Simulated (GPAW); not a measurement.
# H2 in line between two Sn chains: current against bias, fitted and tested on a withheld row

System: H2 in line between two Sn chains, 12 Sn and 2 H in the cell. Cell as run: a = 9.000, b = 9.000, c = 34.327 Å, angles 90.0, 90.0, 90.0°, 14 atoms. From the study “H2 in line between two Sn chains: relaxation, then transmission at several levels”.

Method: GPAW LCAO, PAW setups; relaxation of the junction within the symmetry of its start, lead ends held; GPAW LCAO, PAW setups; Landauer transmission from Green's functions with principal layers (ASE), zero bias (GPAW 26.7.0). Settings shared by all rows: DZP basis, PBE, grid spacing 0.2 Å, smearing width 0.1 eV, energies (-2, 2, 0.025) eV, broadening 0.0001 eV, 1×1×3 SCF mesh, 14 k-points along the leads, period 8.25 Å, temperature 300 K. The leads kept an estimated spacing and the cell its length, so the junction may be under some tension or compression. The geometry comes from the orbital basis, which tends to overbind, and kept the symmetry of the start, so a structure of lower symmetry may lie lower. Spin-orbit coupling is left out, which matters for the heavy atoms here. The currents use the zero-bias T(E) throughout, which holds only while the bias is small against the distance to the nearest feature.

Current through one cell, from the zero-bias transmission. not self-consistent under bias; the bias window is split evenly.

Computed values, one withheld:

| bias (V) | current (μA) |
| --- | --- |
| 0.1 | 8.9 |
| 0.2 | 17.7 |
| 0.5 | 43.9 |
| 1 | 86.3 |
| 1.5 | ? |
| 2 | 167.2 |

Fit the rows given and predict the current at bias = 1.5 V.

**Law.** With a transmission fixed at zero bias and a window split evenly, the current is odd in the bias: the first term is the conductance and the next ones follow the change of the transmission across the window. In symbols, I = c1 V + c3 V³ + c5 V⁵, with current in μA.

**Fit.** Least squares on 5 rows gives c1 = 88.462, c3 = -2.4837 and c5 = 0.31704.

| bias (V) | computed | fit | computed − fit |
| --- | --- | --- | --- |
| 0.1 | 8.9 | 8.84 | 0.06 |
| 0.2 | 17.7 | 17.67 | 0.03 |
| 0.5 | 43.9 | 43.93 | -0.03 |
| 1 | 86.3 | 86.30 | 0.00 |
| 2 | 167.2 | 167.20 | 0.00 |

In this fit the linear term is a conductance of 1.14 G₀ (G₀ = 77.48 μS).

**Prediction.** At bias = 1.5 V the law predicts 126.72 μA. The computed value is 128.0 μA, 1.28 above the prediction (1.0 % of it). The row lies between fitted rows, so this is an interpolation. The miss is 41 times the rms residual of the fit, 0.03.

Measured cost: 1.7 min on 1 thread of Arm Neoverse V1, shared host (GPAW, transmission, PBE, LCAO, Sn6H, 14 atoms, k-mesh 1×1×3, basis dzp, transverse mesh 1×1).

[Hosts, paths, dates, database ids (printed as entryN), source tags and the programs' standing remarks are cut or masked in the printed files.]
